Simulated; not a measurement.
## 1T-CaBr2 monolayer in a perpendicular field

Aim: how the 1T-CaBr2 monolayer screens a field along its normal, and what the field does to its bands. A positive field points along +c.

Calculated with an electronic-structure code; plane-wave DFT, PBE-D3(BJ), built-in PAW.

Report form: the programs' logs are mostly left out.

### Step 1. Starting point

The cell holds 3 atoms: 2 Br and 1 Ca. Cell: a = 4.270 Å, b = 4.270 Å, c = 37.024 Å, α = 90.0°, β = 90.0°, γ = 120.0°. Vacuum lies along c.

Structure file:

```cif
data_structure
_symmetry_space_group_name_H-M 'P 1'
_symmetry_Int_Tables_number 1
_cell_length_a 4.2700
_cell_length_b 4.2700
_cell_length_c 37.0239
_cell_angle_alpha 90.000
_cell_angle_beta 90.000
_cell_angle_gamma 120.000
_cell_volume 584.61
loop_
_atom_site_label
_atom_site_type_symbol
_atom_site_fract_x
_atom_site_fract_y
_atom_site_fract_z
_atom_site_occupancy
Br1 Br 0.66667 0.33333 0.45916 1
Ca2 Ca 0.00000 0.00000 0.50000 1
Br3 Br 0.33333 0.66667 0.54084 1
```

### Step 2. Relaxation

The starting cell is a guess, so the in-plane lattice and the atoms are relaxed first, with the slab cut off from its images along the normal.

The input, input.yaml:

```yaml
crystal:
  lattice:
    - [4.27, 0.0, 0.0]
    - [-2.135, 3.6979284742, 0.0]
    - [0.0, 0.0, 37.0239250443]
  atoms:
    - { symbol: Br, position: [0.6666666667, 0.3333333333, 0.4591625545] }
    - { symbol: Ca, position: [0.0, 0.0, 0.5] }
    - { symbol: Br, position: [0.3333333333, 0.6666666667, 0.5408374455] }
  periodic: [true, true, false]
kpoints:
  mp_grid: { grid: [12, 12, 1] }
hamiltonian:
  xc: pbe
  dispersion: d3bj
scf:
  occupations: { method: fermi_dirac, width: 0.05 }
  convergence: { dr2_threshold: 1.0e-09 }
relax:
  f_tol: 0.004
  max_steps: 90
  cell: {}
output:
  write_potential: true
  write_density: true
  volumetric_format: npy
```

The run is started by

```console
$ dft run input.yaml --threads 2 --pin off --max-ram 3072MiB --backend cpu --events-out ev --progress --plain --runs-dir out
```

It took 20 s on 2 threads of Intel Xeon 6975P-C (Granite Rapids), shared host; peak memory 0.77 GiB.

The steps of the relaxation:

| step | energy less that of the first step (eV) | largest force component (eV/Å) | volume (Å³) |
| --- | --- | --- | --- |
| 1 | 0.0000 | 0.1680 | 584.61 |
| 2 | -0.0070 | 0.1101 | 578.24 |
| 3 | -0.0104 | 0.0158 | 577.07 |
| 4 | -0.0113 | 0.0060 | 573.86 |
| 5 | -0.0118 | 0.0080 | 569.35 |
| 6 | -0.0119 | 0.0016 | 568.79 |
| 7* | -0.0117 | 0.0016 | 568.79 |

Relaxation steps marked * repeat the geometry before them on a plane-wave basis chosen anew for their cell, so energy and pressure can jump there.

Forces are held to the 12 operations that the run works with; a distortion that breaks them can't arise in this run.

| cell as run | before | after | change |
| --- | --- | --- | --- |
| a (Å) | 4.270 | 4.212 | -1.4 % |
| b (Å) | 4.270 | 4.212 | -1.4 % |

The atoms that moved most (Å, along periodic axes as changes of fractional coordinates times the final cell, across vacuum about the mean position):

| atom | dx | dy | dz | length |
| --- | --- | --- | --- | --- |
| Br3 | 0.000 | 0.000 | 0.069 | 0.069 |
| Br1 | 0.000 | 0.000 | -0.069 | 0.069 |

The relaxed structure:

```xyz
3
Lattice="4.2118 0.0000 0.0000 -2.1059 3.6475 0.0000 0.0000 0.0000 37.0239" Properties=species:S:1:pos:R:3
Br    2.1059    1.2158   16.9310
Ca    0.0000    0.0000   18.5120
Br    0.0000    2.4317   20.0929
```

Numbers from this step:

```
gap on the k-mesh : 4.955 eV
```

The lattice constant a goes from 4.270 to 4.212 Å.

### Step 3. Atoms held, field 0

A sawtooth potential applies the field, turning back in the middle of the vacuum. With the dipole correction the typed value is the field outside the slab. The induced dipole is small, so the SCF threshold is tight.

The cell differs from the one that the last finished run ended in (c 37.024 → 21.162 Å).

The input, input.yaml:

```yaml
crystal:
  lattice:
    - [4.2118061302, 0.0, 0.0]
    - [-2.1059030651, 3.6475311046, 0.0]
    - [0.0, 0.0, 21.161836301]
  atoms:
    - { symbol: Br, position: [0.6666666667, 0.3333333333, 0.4252939051] }
    - { symbol: Ca, position: [0.0, 0.0, 0.5] }
    - { symbol: Br, position: [0.3333333333, 0.6666666667, 0.5747060949] }
kpoints:
  mp_grid: { grid: [12, 12, 1] }
  band_path:
    path: [[0, 0, 0], [0.5, 0, 0], [0.33333333, 0.33333333, 0], [0, 0, 0]]
    npoints: 16
hamiltonian:
  xc: pbe
  dispersion: d3bj
scf:
  occupations: { method: fermi_dirac, width: 0.02585 }
  convergence: { dr2_threshold: 1.0e-10 }
efield:
  axis: 3
  dipole_correction: true
  ramp_position: 0.97
  ramp_width: 0.06
  amplitude: 0
output:
  dos: { projected: true, e_range: [-6, 5] }
  write_potential: true
  write_density: true
  volumetric_format: npy
  elf: true
```

The job ended after 5.2 s (2 threads; peak memory 0.55 GiB; 10 s of CPU time).

Numbers from this step:

```
dipole along the normal            : -2.65e-7 e·Å
gap along the path                 : 4.955 eV
smallest direct gap along the path : 5.331 eV
ionisation energy, upper face      : 7.583 eV
electron affinity, upper face      : 2.628 eV
gap, the smaller of path and mesh  : 4.955 eV
```

Running mean over a fixed 2.8 Å (it still follows the layers) of the planar mean; the ramp of the sawtooth is left out. Electron's electrostatic potential energy less the Fermi level against z:

| z (Å) | electron's electrostatic potential energy less the Fermi level (eV) |
| --- | --- |
| 2.94 | 5.10 |
| 3.38 | 5.10 |
| 3.82 | 5.10 |
| 4.11 | 5.10 |
| 4.56 | 5.10 |
| 5.00 | 5.10 |
| 5.44 | 5.10 |
| 5.88 | 5.09 |
| 6.17 | 5.06 |
| 6.61 | 4.92 |
| 7.05 | 4.35 |
| 7.49 | 2.82 |
| 7.94 | 0.892 |
| 8.38 | -0.607 |
| 8.67 | -1.47 |
| 9.11 | -3.15 |
| 9.55 | -4.81 |
| 9.99 | -5.32 |
| 10.43 | -5.05 |
| 10.73 | -5.05 |
| 11.17 | -5.32 |
| 11.61 | -4.81 |
| 12.05 | -3.15 |
| 12.49 | -1.47 |
| 12.79 | -0.607 |
| 13.23 | 0.892 |
| 13.67 | 2.82 |
| 14.11 | 4.35 |
| 14.55 | 4.92 |
| 14.99 | 5.06 |
| 15.28 | 5.09 |
| 15.72 | 5.10 |
| 16.17 | 5.10 |
| 16.61 | 5.10 |
| 17.05 | 5.10 |
| 17.34 | 5.10 |
| 17.78 | 5.10 |
| 18.22 | 5.10 |

The density of states has structure finer than the step of the table below, so its rows give means over 0.2 eV, whole bins alone (the curve runs from -6 to 3.32 eV). Peaks (eV: height): -4.07: 11.0, -3.90: 20.3, -3.19: 31.9, -2.97: 11.5, -2.61: 13.2, -2.55: 17.8, 3.04: 6.19.

Density of states against energy, zero at the Fermi level of the run, which the smearing sets inside the gap; means over each step:

| energy (eV) | density of states (states/eV a cell) |
| --- | --- |
| -4.6 | 0 |
| -4.4 | 1.98 |
| -4.2 | 5.36 |
| -4.0 | 6.97 |
| -3.8 | 4.35 |
| -3.6 | 2.19 |
| -3.4 | 4.13 |
| -3.2 | 14.7 |
| -3.0 | 8.88 |
| -2.8 | 5.79 |
| -2.6 | 7.48 |
| -2.4 | 0.0947 |
| -2.2 | 0 |
| -2.0 | 0 |
| -1.8 | 0 |
| -1.6 | 0 |
| -1.4 | 0 |
| -1.2 | 0 |
| -1.0 | 0 |
| -0.8 | 0 |
| -0.6 | 0 |
| -0.4 | 0 |
| -0.2 | 0 |
| 0.0 | 0 |
| 0.2 | 0 |
| 0.4 | 0 |
| 0.6 | 0 |
| 0.8 | 0 |
| 1.0 | 0 |
| 1.2 | 0 |
| 1.4 | 0 |
| 1.6 | 0 |
| 1.8 | 0 |
| 2.0 | 0 |
| 2.2 | 0 |
| 2.4 | 0.0976 |
| 2.6 | 1.95 |
| 2.8 | 2.37 |
| 3.0 | 3.90 |
| 3.2 | 1.82 |

Projected DOS per atom over height of the atomic layer and energy from the Fermi level. Layers: Br Ca Br from below.

Ten even steps from '_' (0.00 states/eV) to '@' (5.01 states/eV), each cell a mean:
```
______
______
______
______
______
______
______
______
______
______
______
______
______
..__..
**__**
@@__@@
::__::
++__++
______
______
______
______
```
Columns: height of the atomic layer (Å) from 9 to 12.2; rows upwards: energy from the Fermi level (eV) from -5.96 to 3.31.

Electronic bands along the path, in eV, zero at the Fermi level of the run, which the smearing sets inside the gap:

| point | band 9 | band 10 | band 11 | band 12 | band 13 | band 14 | band 15 | band 16 |
| --- | --- | --- | --- | --- | --- | --- | --- | --- |
| Γ | -3.18 | -2.68 | -2.48 | -2.48 | 2.87 | 3.27 | 3.27 | 3.63 |
| halfway | -3.26 | -3.18 | -2.75 | -2.58 | 2.80 | 3.80 | 3.81 | 3.97 |
| M | -3.12 | -3.05 | -3.05 | -3.02 | 2.48 | 4.22 | 4.35 | 4.85 |
| halfway | -3.42 | -3.20 | -3.04 | -3.00 | 2.88 | 4.04 | 4.05 | 4.71 |
| K | -3.89 | -3.27 | -3.03 | -3.03 | 3.58 | 3.71 | 3.71 | 4.80 |
| halfway | -3.32 | -3.26 | -2.88 | -2.61 | 3.11 | 3.32 | 4.14 | 4.20 |
| Γ | -3.18 | -2.68 | -2.48 | -2.48 | 2.87 | 3.27 | 3.27 | 3.63 |

Electrostatic potential energy in the ca plane at fractional y = 0.000, with atoms of Ca within 0.2 Å of it. With pseudopotentials it is smooth inside the atoms' cores, unlike the true potential.

Ten even steps from '0' (-24 eV) to '9' (3 eV), each cell a mean:
```
99999999999999999999861000047899999999999999
99999999999999999999874100268999999999999999
99999999999999999999887545678999999999999999
99999999999999999999888877888899999999999999
99999999999999999998888888888889999999999999
99999999999999999998888888888889999999999999
99999999999999999998888888888899999999999999
99999999999999999999887766788999999999999999
99999999999999999999876312578999999999999999
99999999999999999999863000157899999999999999
99999999999999999999861000047899999999999999
```
Columns run along c (16.0 Å, from fractional 0.08 to 0.84 of the cell; values clipped at the 3rd and 97th percentile), rows up along a (4.2 Å). Atoms in or near the plane, at fractional coordinates: Ca at (0.50, 0.00).

Valence density in the ca plane at fractional y = 0.000, with atoms of Ca within 0.2 Å of it. It is the smooth field of the valence electrons, not physical close to the nuclei.

Ten steps, logarithmic in the rise over the least value, from '0' (0.0 e/Å³) to '9' (6.5 e/Å³), each cell a mean:
```
00000000000000000000025899731000000000000000
00000000000000000000113677421100000000000000
00000000000000000011112233221110000000000000
00000000000000000012222111222221000000000000
00000000000000000123332111223321000000000000
00000000000000000123332111233321000000000000
00000000000000000122322111223321000000000000
00000000000000000012222222222211000000000000
00000000000000000001112455321100000000000000
00000000000000000000024788631000000000000000
00000000000000000000026999741000000000000000
```
Columns run along c (16.0 Å, from fractional 0.08 to 0.84 of the cell), rows up along a (4.2 Å). Atoms in or near the plane, at fractional coordinates: Ca at (0.50, 0.00).

ELF in the ca plane at fractional y = 0.000, with atoms of Ca within 0.2 Å of it. It is the smooth field of the valence electrons, not physical close to the nuclei.

Values, 6 rows by 16 columns, each cell a mean:
```
0.00 0.00 0.00 0.00 0.00 0.00 0.03 0.06 0.69 0.68 0.06 0.03 0.00 0.00 0.00 0.00
0.00 0.00 0.00 0.00 0.00 0.04 0.29 0.43 0.18 0.18 0.44 0.28 0.04 0.00 0.00 0.00
0.00 0.00 0.00 0.00 0.01 0.13 0.57 0.75 0.32 0.34 0.75 0.56 0.12 0.01 0.00 0.00
0.00 0.00 0.00 0.00 0.00 0.11 0.52 0.72 0.26 0.28 0.72 0.51 0.10 0.00 0.00 0.00
0.00 0.00 0.00 0.00 0.00 0.02 0.19 0.28 0.29 0.28 0.29 0.18 0.02 0.00 0.00 0.00
0.00 0.00 0.00 0.00 0.00 0.00 0.01 0.06 0.75 0.74 0.05 0.01 0.00 0.00 0.00 0.00
```
Columns run along c (16.0 Å, from fractional 0.08 to 0.84 of the cell), rows up along a (4.2 Å). Atoms in or near the plane, at fractional coordinates: Ca at (0.50, 0.00).

The gap is 4.95 eV, with the valence edge 7.58 eV and the conduction edge 2.63 eV under the upper vacuum level.

### Step 4. Atoms held, field 0.1 V/Å

Edit input.yaml of step 3 so:

```diff
@@ -25,5 +25,4 @@
   ramp_width: 0.06
-  amplitude: 0
+  amplitude: 0.1
 output:
-  dos: { projected: true, e_range: [-6, 5] }
   write_potential: true
@@ -31,2 +30 @@
   volumetric_format: npy
-  elf: true
```

Elapsed: 5.3 s, on 2 threads; peak memory 0.53 GiB; 10 s of CPU time.

The dipole is 0.0363 e·Å, and the gap 4.953 eV.

### Step 5. Atoms held, field -0.1 V/Å

Edit input.yaml of step 4 so:

```diff
@@ -25,3 +25,3 @@
   ramp_width: 0.06
-  amplitude: 0.1
+  amplitude: -0.1
 output:
```

It took 5.3 s on 2 threads; peak memory 0.53 GiB; 10 s of CPU time.

The dipole is -0.0363 e·Å, and the gap 4.953 eV.

### Step 6. Response, atoms held

This step: plane-wave DFT, PBE-D3(BJ), built-in PAW; response to a field along the normal, atoms held.

The dipoles give the slope, and the difference of two potentials shows where the field is screened.

Numbers from this step:

* equivalent conductor thickness p/(ε₀AE): 4.282 Å
* distance between the outer atoms: 3.162 Å

Table of dipole of the cell by applied field:

| applied field (V/Å) | dipole of the cell (e·Å) |
| --- | --- |
| -0.1000 | -0.0363 |
| 0.0000 | -2.7e-7 |
| 0.1000 | 0.0363 |

Local field over the applied field, running mean. From the potentials at -0.1 and 0.1 V/Å; running mean over 2.5 Å. Table of local field over applied field by z:

| z (Å) | local field over applied field |
| --- | --- |
| 4.5 | 0.999 |
| 5.0 | 0.998 |
| 5.5 | 0.993 |
| 6.0 | 0.979 |
| 6.5 | 0.938 |
| 7.0 | 0.849 |
| 7.5 | 0.709 |
| 8.0 | 0.550 |
| 8.5 | 0.400 |
| 9.0 | 0.294 |
| 9.5 | 0.251 |
| 10.0 | 0.252 |
| 10.5 | 0.255 |
| 11.0 | 0.254 |
| 11.5 | 0.249 |
| 12.0 | 0.273 |
| 12.5 | 0.359 |
| 13.0 | 0.499 |
| 13.5 | 0.658 |
| 14.0 | 0.808 |
| 14.5 | 0.916 |
| 15.0 | 0.970 |
| 15.5 | 0.990 |
| 16.0 | 0.997 |
| 16.5 | 0.999 |
| 17.0 | 1.000 |

Electrons, planar mean, per unit field. Table of induced electron density by z:

z (Å), induced electron density (e/Å³ per V/Å) and a bar from the least value:
```
     4.11    0.00000 ###############
     4.56    0.00000 ###############
     5.00    0.00001 ###############
     5.44    0.00002 ###############
     5.88    0.00007 ###############
     6.32    0.00019 ################
     6.76    0.00050 #################
     7.20    0.00123 ####################
     7.64    0.00252 ##########################
     8.08    0.00342 ##############################
     8.52    0.00195 ########################
     8.96    0.00059 ##################
     9.41   -0.00019 ##############
     9.85   -0.00138 #########
    10.29   -0.00076 ############
    10.87    0.00076 ##################
    11.32    0.00138 #####################
    11.76    0.00019 ################
    12.20   -0.00059 ############
    12.64   -0.00195 ######
    13.08   -0.00342 
    13.52   -0.00252 ####
    13.96   -0.00123 ##########
    14.40   -0.00050 #############
    14.84   -0.00019 ##############
    15.28   -0.00007 ###############
    15.72   -0.00002 ###############
    16.17   -0.00001 ###############
    16.61    0.00000 ###############
    17.05    0.00000 ###############
```

The smaller of the gaps on the path and on the k-mesh, counted as 0 under 0.03 eV; in a wide-gap layer a fall can come from a state in the tilted vacuum. The gap stays at 4.95 eV for applied field from -0.1 to 0.1 V/Å.

By hand: between -0.1 and 0.1 V/Å the dipole changes by 0.07270 e·Å, a slope of 0.3635 e·Å²/V. A perfect conductor of thickness t has p = ε₀AEt, so t = 180.95 × 0.3635 / 15.363 = 4.28 Å (e/ε₀ = 180.95 V·Å, A in Å²).

The induced dipole is that of a conductor 4.28 Å thick.

### Step 7. What came out

| Property | Result |
| --- | --- |
| gap without field | 4.95 eV |
| ionisation energy, upper face | 7.58 eV |
| electron affinity, upper face | 2.63 eV |
| equivalent conductor thickness, atoms held | 4.28 Å |

The induced dipole equals that of a perfect conductor 4.28 Å thick, while the outer atoms lie 3.16 Å apart; an out-of-plane ε follows only once a thickness t is chosen, by 1 − 1/ε = 4.28 Å / t. The gap stays within 0.01 eV of 4.95 eV over the fields run, up to 0.1 V/Å in size. Semilocal functionals give gaps that are too small, and excitons are not included. Spin-orbit coupling is left out.

[Logs are printed without paths, hosts, clocks, repeated set-up lines and the standing remarks that a program may print on its own settings, such as how far it seeks lower states.]

[Hosts, paths, dates, database ids (printed as entryN), source tags and the programs' standing remarks are cut or masked in the printed files.]

[Maps of the electrostatic potential energy from the program leave out the sawtooth potential of an applied field or a dipole correction, so their vacuum need not be flat; planar profiles and work functions include it.]
